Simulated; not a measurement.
# The I–V curve of a Ag/LiF/Ag junction, part 2 of 4

Wanted: I(V) for Ag/LiF/Ag. Both electrodes are Ag fcc(001); the barrier is LiF rock salt(001) (non-polar). In the first transport cell, after relaxation, the nearest pair of electrode and barrier is Ag–F at 2.96 Å, along the normal, too long for a bond, at the lower face and Ag–F at 2.96 Å, along the normal, too long for a bond, at the upper one. A gap without bonds adds to the barrier. All share a net of side 2.934 Å, which strains the lower electrode by +0.0 % and the barrier by +1.9 %, against typed lattice constants near PBE's. The first steps treat the bulk electrodes alone.

PBE DFT, plane waves, PAW files (the session's first sound run).

So far: Set-up; Layer spacing of the electrode.

**3. Relaxation**

System of this step: Ag/LiF/Ag. The cell holds 16 atoms: 8 Ag, 4 F and 4 Li. Its edges and angles: a = 2.934 Å, b = 2.934 Å, c = 38.613 Å, α = 90.0°, β = 90.0°, γ = 90.0°. Vacuum lies along c.

Tunnelling depends exponentially on distance, so the interfaces are relaxed first. A short slab in vacuum serves: only the barrier and the layers next to it are taken over, and later cells can add or drop layers in the barrier's middle. The dipole correction removes the field that unlike faces would set up across the vacuum.

Input file input.yaml:

```yaml
crystal:
  lattice:
    - [2.934, 0.0, 0.0]
    - [0.0, 2.934, 0.0]
    - [0.0, 0.0, 38.6131968352]
  atoms:
    - { symbol: Ag, position: [0.5, 0.5, 0.2071830528] }
    - { symbol: Ag, position: [0.0, 0.0, 0.2609274786] }
    - { symbol: Ag, position: [0.5, 0.5, 0.3146719045] }
    - { symbol: Ag, position: [0.0, 0.0, 0.3684163303] }
    - { symbol: F, position: [0.0, 0.0, 0.4220249452] }
    - { symbol: Li, position: [0.5, 0.5, 0.4220249452] }
    - { symbol: F, position: [0.5, 0.5, 0.4740083151] }
    - { symbol: Li, position: [0.0, 0.0, 0.4740083151] }
    - { symbol: F, position: [0.0, 0.0, 0.5259916849] }
    - { symbol: Li, position: [0.5, 0.5, 0.5259916849] }
    - { symbol: F, position: [0.5, 0.5, 0.5779750548] }
    - { symbol: Li, position: [0.0, 0.0, 0.5779750548] }
    - { symbol: Ag, position: [0.5, 0.5, 0.6315836697] }
    - { symbol: Ag, position: [0.0, 0.0, 0.6853280955] }
    - { symbol: Ag, position: [0.5, 0.5, 0.7390725214] }
    - { symbol: Ag, position: [0.0, 0.0, 0.7928169472] }
kpoints:
  mp_grid: { grid: [8, 8, 1] }
scf:
  occupations: { method: fermi_dirac, width: 0.1 }
  max_iter: 150
hamiltonian:
  xc: pbe
efield:
  axis: 3
  dipole_correction: true
relax:
  f_tol: 0.04
  max_steps: 60
output:
  forces: true
```

Started as:

```console
$ dft run input.yaml --threads 4 --pin off --max-ram 20480MiB --backend cpu --events-out ev --progress --plain --runs-dir out
```

Numbers of over 12 decimals in the logs are rounded to 6 here.

The program printed:

```text
[...]
Crystal: 16 atoms, lattice volume = 332.396 Å³
Basis set: ecut = 420 eV, 6373 PW (Γ), exchange–correlation on 40×40×540 points (8 copies of the dense FFT grid, shifted against one another)
Bands: 116, of which v1, the nominal top of the filled ones, is band 96 counted from 1 (95 counted from 0)
Symmetry: 8 space group operations
k-points: 15 of 64
[...]
SCF iter   1: F=—  HF=-64785.591127 eV  |F-HF|=—  |Δ(HF+E_count)|=         —  Δρ=1.80e-3  dr2=3.82e-2  ethr=1.77e-3  p=0.000 e·Å  D=3.39e-13 V/Å  ΔV_dip=-0.00 eV  dr2_dipole=1.41e-8  V_vac-E_F(+/−)=4.18/4.18 eV  ⟨swp⟩=6.7  Hψ=6914  notcnv=0  defer=53
efield: sawtooth ramp at fractional position 0.9500 (placed from the atoms, in the widest stretch of the axis that holds none; the zero of the levels goes with the place), width 0.1000; the density the first Hamiltonian is built on has a dipole p = 0.000 e·Å; the dipole correction subtracts the counter field D = 3.39e-13 V/Å, which shifts the + side's vacuum level by -0.00 eV against the − side's; the planar-averaged density in the ramp window peaks in size at 2.3e-5 e/Å³
[...]
SCF iter   2: F=—  HF=-64785.601763 eV  |F-HF|=—  |Δ(HF+E_count)|=   1.06e-2  Δρ=3.62e-3  dr2=5.05e-2  ethr=1.99e-5  p=-0.000 e·Å  D=-3.85e-6 V/Å  ΔV_dip=0.00 eV  dr2_dipole=1.07e-9  V_vac-E_F(+/−)=4.21/4.21 eV  ⟨swp⟩=2.4  Hψ=3255  notcnv=0  defer=129
[...]
SCF iter   6: F=-64785.589289 eV  HF=-64785.589289 eV  |F-HF|=5.97e-8  |Δ(HF+E_count)|=   1.00e-6  Δρ=1.28e-5  dr2=5.86e-7  ethr=5.47e-9  p=-0.000 e·Å  D=-6.93e-8 V/Å  ΔV_dip=0.00 eV  dr2_dipole=7.30e-11  V_vac-E_F(+/−)=4.19/4.19 eV  ⟨swp⟩=2.5  Hψ=4958  notcnv=0
SCF 1 converged in 6 iterations: F = -64785.589289 eV  dr2 = 5.86e-7
[...]
relax step   1: F+E_penalty+E_count = -64785.58928910 eV  Δ(F+E_penalty+E_count) = +0.000e0 eV  max|allowed force component| = 3.348e0 eV/Å  Δτ_max = 0.0000 Å  (6 SCF iters, dr2 threshold 4.00e-5 eV, accepted)
[...]
SCF iter   1: F=—  HF=-64786.522706 eV  |F-HF|=—  |Δ(HF+E_count)|=         —  Δρ=5.04e-3  dr2=4.44e-1  ethr=2.31e-4  p=-0.000 e·Å  D=-6.93e-8 V/Å  ΔV_dip=0.00 eV  dr2_dipole=1.17e-11  V_vac-E_F(+/−)=4.22/4.22 eV  ⟨swp⟩=1.3  Hψ=6020  notcnv=0  defer=150
efield: sawtooth ramp at fractional position 0.9500 (handed on by an earlier solve), width 0.1000; the density the first Hamiltonian is built on has a dipole p = -0.000 e·Å; the dipole correction subtracts the counter field D = -6.93e-8 V/Å, which shifts the + side's vacuum level by +0.00 eV against the − side's; the planar-averaged density in the ramp window peaks in size at 2.9e-6 e/Å³
[...]
SCF iter   2: F=—  HF=-64786.522325 eV  |F-HF|=—  |Δ(HF+E_count)|=   3.81e-4  Δρ=5.35e-3  dr2=5.56e-1  ethr=2.31e-4  p=-0.000 e·Å  D=-7.15e-7 V/Å  ΔV_dip=0.00 eV  dr2_dipole=1.49e-9  V_vac-E_F(+/−)=4.12/4.12 eV  ⟨swp⟩=3.2  Hψ=2858  notcnv=0  defer=150
[...]
SCF iter   6: F=-64786.457667 eV  HF=-64786.457667 eV  |F-HF|=7.15e-7  |Δ(HF+E_count)|=   2.80e-6  Δρ=3.38e-5  dr2=3.43e-6  ethr=2.35e-8  p=0.000 e·Å  D=5.27e-8 V/Å  ΔV_dip=-0.00 eV  dr2_dipole=2.25e-11  V_vac-E_F(+/−)=4.18/4.18 eV  ⟨swp⟩=4.0  Hψ=5444  notcnv=0
SCF 2 converged in 6 iterations: F = -64786.457667 eV  dr2 = 3.43e-6
relax step   2: F+E_penalty+E_count = -64786.45766750 eV  Δ(F+E_penalty+E_count) = -8.684e-1 eV  max|allowed force component| = 1.202e0 eV/Å  Δτ_max = 0.1826 Å  (6 SCF iters, dr2 threshold 1.00e-4 eV, accepted)
[...]
SCF iter   6: F=-64786.825445 eV  HF=-64786.825456 eV  |F-HF|=1.15e-5  |Δ(HF+E_count)|=   8.99e-6  Δρ=8.97e-5  dr2=1.93e-5  ethr=4.71e-8  p=-0.000 e·Å  D=-8.00e-8 V/Å  ΔV_dip=0.00 eV  dr2_dipole=5.20e-12  V_vac-E_F(+/−)=4.14/4.14 eV  ⟨swp⟩=2.9  Hψ=6298  notcnv=0
SCF 3 converged in 6 iterations: F = -64786.825445 eV  dr2 = 1.93e-5
relax step   3: F+E_penalty+E_count = -64786.82544471 eV  Δ(F+E_penalty+E_count) = -3.678e-1 eV  max|allowed force component| = 3.453e-1 eV/Å  Δτ_max = 0.2000 Å  (6 SCF iters, dr2 threshold 9.04e-5 eV, accepted)
[...]
relax step   4: F+E_penalty+E_count = -64786.94287641 eV  Δ(F+E_penalty+E_count) = -1.174e-1 eV  max|allowed force component| = 1.877e-1 eV/Å  Δτ_max = 0.2000 Å  (7 SCF iters, dr2 threshold 9.84e-6 eV, accepted)
[...]
relax step   5: F+E_penalty+E_count = -64786.98423954 eV  Δ(F+E_penalty+E_count) = -4.136e-2 eV  max|allowed force component| = 1.752e-1 eV/Å  Δτ_max = 0.2000 Å  (7 SCF iters, dr2 threshold 2.91e-6 eV, accepted)
[...]
relax step   6: F+E_penalty+E_count = -64786.99639278 eV  Δ(F+E_penalty+E_count) = -1.215e-2 eV  max|allowed force component| = 1.756e-2 eV/Å  Δτ_max = 0.0870 Å  (7 SCF iters, dr2 threshold 9.07e-6 eV, accepted)
[...]
relax step   7: F+E_penalty+E_count = -64786.99639354 eV  Δ(F+E_penalty+E_count) = -7.648e-7 eV  max|allowed force component| = 1.754e-2 eV/Å  Δτ_max = 0.0000 Å  (3 SCF iters, accepted)
SCF iter   1: F=—  HF=-64787.017430 eV  |F-HF|=—  |Δ(HF+E_count)|=         —  Δρ=3.69e-3  dr2=5.11e-2  ethr=2.87e-4  p=-0.000 e·Å  D=-9.89e-9 V/Å  ΔV_dip=0.00 eV  dr2_dipole=4.18e-10  V_vac-E_F(+/−)=4.13/4.13 eV  ⟨swp⟩=4.3  Hψ=3974  notcnv=0  defer=146
[...]
SCF iter   9: F=-64786.999264 eV  HF=-64786.999264 eV  |F-HF|=1.78e-9  |Δ(HF+E_count)|=   5.49e-9  Δρ=2.06e-6  dr2=1.24e-8  ethr=5.21e-11  p=-0.000 e·Å  D=-7.29e-9 V/Å  ΔV_dip=0.00 eV  dr2_dipole=2.00e-13  V_vac-E_F(+/−)=4.13/4.13 eV  ⟨swp⟩=4.0  Hψ=4657  notcnv=0
[...]
SCF 8 converged in 9 iterations: F = -64786.999264 eV  dr2 = 1.24e-8
relax step   8: F+E_penalty+E_count = -64786.99926350 eV  Δ(F+E_penalty+E_count) = -2.870e-3 eV  max|allowed force component| = 9.252e-3 eV/Å  Δτ_max = 0.0882 Å  (9 SCF iters, accepted)
SCF converged after 9 iterations
Free energy (F): -64786.999264 eV
[...]
Internal energy: -64786.916597 eV  (E = F + TS)
E sigma→0 (E₀):  -64786.957930 eV
Entropy (-TS):   -0.082666 eV (-5.167 meV/atom)
Fermi energy:    6.600324 eV
Dipole field:    D = -0.000000 V/Å  (p = -0.000001 e·Å, saw-weighted, corrected)
Work function:   Φ+ = 4.1260 eV   Φ− = 4.1261 eV
Levels:          The Fermi level and band energies are counted from a zero that moves with the ramp; work functions are not
Vacuum region:   at the solve's end the planar-averaged density reaches 2.15e-5 e/Å³ inside the ramp window [0.9241, 0.0759] (bound 1e-5 e/Å³); by the running means of the window's planes the mean density over a ramp is at most 2.13e-5 e/Å³, which is held to the bound (the quickstart, § The vacuum guard, A window that rings)
[...]
--- Forces (eV/Å), atoms counted from 1 ---
  atom   1  Ag     0.00000000     0.00000000    -0.00053302
  atom   2  Ag     0.00000000     0.00000000     0.00065727
  atom   3  Ag    -0.00000000     0.00000000    -0.00316429
  atom   4  Ag    -0.00000000     0.00000000    -0.00515181
  atom   5  F      0.00000000     0.00000000     0.00925152
  atom   6  Li    -0.00000000     0.00000000    -0.00612958
  atom   7  F     -0.00000000     0.00000000     0.00172462
  atom   8  Li     0.00000000     0.00000000     0.00400980
  atom   9  F      0.00000000     0.00000000    -0.00172598
  atom  10  Li    -0.00000000     0.00000000    -0.00400890
  atom  11  F     -0.00000000     0.00000000    -0.00925044
  atom  12  Li     0.00000000     0.00000000     0.00612903
  atom  13  Ag     0.00000000     0.00000000     0.00515133
  atom  14  Ag     0.00000000     0.00000000     0.00316456
  atom  15  Ag    -0.00000000     0.00000000    -0.00065759
  atom  16  Ag    -0.00000000     0.00000000     0.00053329
  max |Σ_I F_I| component: 1.94e-7 eV/Å
--- Relaxed structure (8 steps of the walk, 8 accepted, 0 SCFs on fresh bases) ---
  F+E_penalty+E_count = -64786.99926350 eV   max|allowed force component| = 9.252e-3 eV/Å
  atoms:
    - { symbol: Ag, position: [0.500000, 0.500000, 0.187437] }
    - { symbol: Ag, position: [0, 0.0, 0.239615] }
    - { symbol: Ag, position: [0.500000, 0.500000, 0.293260] }
    - { symbol: Ag, position: [0, 0.0, 0.345356] }
    - { symbol: F, position: [0, 0.0, 0.422015] }
    - { symbol: Li, position: [0.500000, 0.500000, 0.423064] }
    - { symbol: F, position: [0.500000, 0.500000, 0.474148] }
    - { symbol: Li, position: [0, 0.0, 0.473918] }
    - { symbol: F, position: [0, 0.0, 0.525852] }
    - { symbol: Li, position: [0.500000, 0.500000, 0.526082] }
    - { symbol: F, position: [0.500000, 0.500000, 0.577985] }
    - { symbol: Li, position: [0, 0.0, 0.576936] }
    - { symbol: Ag, position: [0.500000, 0.500000, 0.654644] }
    - { symbol: Ag, position: [0, 0.0, 0.706740] }
    - { symbol: Ag, position: [0.500000, 0.500000, 0.760385] }
    - { symbol: Ag, position: [0, 0.0, 0.812563] }
```

Run time: 95 s. Hardware: 4 threads of Arm Neoverse V1, shared host; peak memory 1.2 GiB; 6.2 min of CPU time.

Relaxation path:

```tsv
step	energy less that of the first step (eV)	largest force component (eV/Å)
1	0.0000	3.3475
2	-0.8684	1.2024
3	-1.2362	0.3453
4	-1.3536	0.1877
5	-1.3950	0.1752
6	-1.4071	0.0176
7	-1.4071	0.0175
8	-1.4100	0.0093
```

The run keeps the 8 symmetry operations that it works with, so distortions that break them were not tested.

The atoms that moved most (Å):

```tsv
atom	dx	dy	dz	length
Ag4	0.000	0.000	-0.890	0.890
Ag13	0.000	0.000	0.890	0.890
Ag3	0.000	0.000	-0.827	0.827
Ag14	0.000	0.000	0.827	0.827
Ag2	0.000	0.000	-0.823	0.823
Ag15	0.000	0.000	0.823	0.823
Ag1	0.000	0.000	-0.762	0.762
Ag16	0.000	0.000	0.762	0.762
```

This step gave:

* free energy: -64786.9993 eV
* Fermi energy: 6.600 eV

The largest force component on a free atom ends at 0.0093 eV/Å. At one or more of this run's solves the program warned of density in the dipole ramp over its bound, where dipole, forces and levels can be off.

(Part 2 of 4 ends here.)

[Logs are printed without paths, hosts, clocks, repeated set-up lines and the standing remarks that a program may print on its own settings, such as how far it seeks lower states.]

[Hosts, paths, dates, database ids (printed as entryN), source tags and the programs' standing remarks are cut or masked in the printed files.]
